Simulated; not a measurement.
Computed results, one entry a study.

## Surface bands of Ni(111), 11 layers

The cell holds 11 atoms: 11 Ni. Cell: a = 2.489 Å, b = 2.489 Å, c = 38.323 Å, α = 90.0°, β = 90.0°, γ = 60.0°. Vacuum lies along c.

```xyz
11
Lattice="2.4890 0.0000 0.0000 1.2445 2.1556 0.0000 0.0000 0.0000 38.3227" Properties=species:S:1:pos:R:3
Ni    2.4890    1.4370    9.1419
Ni    0.0000    0.0000   11.1103
Ni    1.2445    0.7185   13.1025
Ni    2.4890    1.4370   15.0968
Ni    0.0000    0.0000   17.1291
Ni    1.2445    0.7185   19.1614
Ni    2.4890    1.4370   21.1936
Ni    0.0000    0.0000   23.2259
Ni    1.2445    0.7185   25.2202
Ni    2.4890    1.4370   27.2124
Ni    0.0000    0.0000   29.1808
```

```yaml
method: plane-wave DFT, r2SCAN, built-in PAW
program: unnamed code
settings_of_one_run: cutoff 500 eV, 18×18×1 k-mesh, Fermi-Dirac occupations, smearing width 0.05 eV, collinear spin, surface Ni(111), 11 layers, PAW set soft 2, starting moments 0.7 0.7 0.7 0.7 0.7 0.7 0.7 0.7 0.7 0.7 0.7 μB
cost: 3 runs, 37 min in all on 4 threads of Arm Neoverse V1, shared host (the runs of this entry)
notes: The run is spin-polarised, with a total moment of 8.49 μB a cell (absolute 10.42). The program’s warnings: stability check not made and xc potential rough in thin density. The in-plane lattice is held at a typed value, so part of the relaxation answers the strain against the functional’s own lattice constant. Image-potential states are missing at this level, since the potential falls off too fast in the vacuum.
work_function: 4.82 eV
surface_weighted_level_nearest_the_fermi_level_at_the_zone_centre: -0.125 eV
surface_weighted_level_nearest_the_fermi_level_at_k: -0.0977 eV
surface_weighted_level_nearest_the_fermi_level_at_m: -0.285 eV
```

41 levels at the symmetry points, from 3 eV under the Fermi level to 0.2 eV over it, pass the bound for weight on the outer layers; the nearest lies at -0.10 eV at K. Levels are listed where the outer two layers of both faces together hold 0.3 more of the projected weight than an even spread would give them (0.9 at most); these levels are without spin-orbit coupling; free-electron-like surface states are only partly caught by such projections, and levels that are merely confined by the slab can pass too.

[Logs are printed without paths, hosts, clocks, repeated set-up lines and the standing remarks that a program may print on its own settings, such as how far it seeks lower states.]

[Hosts, paths, dates, database ids (printed as entryN), source tags and the programs' standing remarks are cut or masked in the printed files.]

[Maps of the electrostatic potential energy from the program leave out the sawtooth potential of an applied field or a dipole correction, so their vacuum need not be flat; planar profiles and work functions include it.]
